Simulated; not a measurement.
Computed results, one entry a study.

**Screened interactions in SrMnO3 (Pm-3m)**

Symmetry: Pm-3m, No. 221, cubic system. The conventional cell has a = 3.805 Å, b = 3.805 Å, c = 3.805 Å, α = 90.00°, β = 90.00°, γ = 90.00°. Sr has 12 O at 2.69 Å nearest. Nearest to Mn lie 6 O at 1.90 Å. Nearest to O lie 2 Mn at 1.90 Å and 4 Sr at 2.69 Å. Farther neighbours and most contacts between anions are not listed.

* method: DFT, LDA, plane waves, PAW (and 1 further level or step)
* program: unnamed code
* settings of one run: cutoff 420 eV, 8×8×8 k-mesh, smearing width 0.08 eV, default PAW, coordination {"Mn": "octahedral"}, magnetic state non-magnetic by constraint
* cost: 2 runs, 46 s in all on 16 threads of Intel Xeon 6975P-C (Granite Rapids), shared host (the runs of this entry)
* notes: This run has no spin polarisation although its electron count is odd.  Limits: no spin polarisation; no spin-orbit coupling. The bands cross the Fermi level under this constraint, which need not be the crystal’s state: magnetic order, correlation or a lattice distortion may open a gap.
* Mn d + anion p: U 11.00 eV, U′ 9.61 eV, J 0.69 eV, bare V 23.4 eV
* method: constrained RPA on non-magnetic LDA, 4×4×4 mesh, static; search for lower states off

For Mn d + anion p, screening cuts the on-site interaction from 23.39 eV to 11.00 eV (47 %), while J goes only from 0.83 eV to 0.69 eV: the monopole is screened far more than the multipoles. U − 2J differs from U′ by −0.003 eV, so the Kanamori relation holds well.

## A low-energy model for SrCrO3 (Pm-3m): bands, U and J

It takes space group Pm-3m (No. 221, cubic). The conventional cell has a = 3.820 Å, b = 3.820 Å, c = 3.820 Å, α = 90.00°, β = 90.00°, γ = 90.00°. Nearest to Sr lie 12 O at 2.70 Å. Nearest to Cr lie 6 O at 1.91 Å. O has 2 Cr at 1.91 Å and 4 Sr at 2.70 Å nearest. Farther neighbours and most contacts between anions are not listed.

```xyz
5
Lattice="0.0000 -3.8200 0.0000 0.0000 0.0000 3.8200 -3.8200 0.0000 0.0000" Properties=species:S:1:pos:R:3 pbc="T T T"
Sr    0.0000    0.0000    0.0000
Cr   -1.9100   -1.9100    1.9100
O     0.0000   -1.9100    1.9100
O    -1.9100   -1.9100    0.0000
O    -1.9100    0.0000    1.9100
```

| Property | Result |
| --- | --- |
| method | DFT, LDA, plane waves, PAW (and 1 further level or step) |
| program | unnamed code |
| settings of one run | cutoff 420 eV, 8×8×8 k-mesh, smearing width 0.08 eV, default PAW, coordination {"Cr": "octahedral"}, magnetic state non-magnetic by constraint |
| cost | 3 runs, 62 s in all on 16 threads of Intel Xeon 6975P-C (Granite Rapids), shared host (the runs of this entry) |
| notes | This run has no spin polarisation, although Cr can carry a moment.  Limits: no spin polarisation; no spin-orbit coupling. The bands cross the Fermi level under this constraint, which need not be the crystal’s state: magnetic order, correlation or a lattice distortion may open a gap. |
| Cr d | U 2.99 eV, U′ 2.16 eV, J 0.40 eV, bare V 16.8 eV |
| Cr d + anion p | U 10.88 eV, U′ 9.57 eV, J 0.65 eV, bare V 22.0 eV |
| method | constrained RPA on non-magnetic LDA, 4×4×4 mesh, static; search for lower states off |

For Cr d, screening cuts the on-site interaction from 16.80 eV to 2.99 eV (18 %), while J goes only from 0.53 eV to 0.40 eV: the monopole is screened far more than the multipoles. U − 2J differs from U′ by +0.04 eV, so the Kanamori relation holds well.

[Paths, hosts, dates, memory and timing lines, banners, echoed tables and standing remarks are left out of the program output.]

[Logs are printed without paths, hosts, clocks, repeated set-up lines and the standing remarks that a program may print on its own settings, such as how far it seeks lower states.]

[Runs of the session that timed out or met a known fault of the program may be left out.]

[Hosts, paths, dates, database ids (printed as entryN), source tags and the programs' standing remarks are cut or masked in the printed files.]
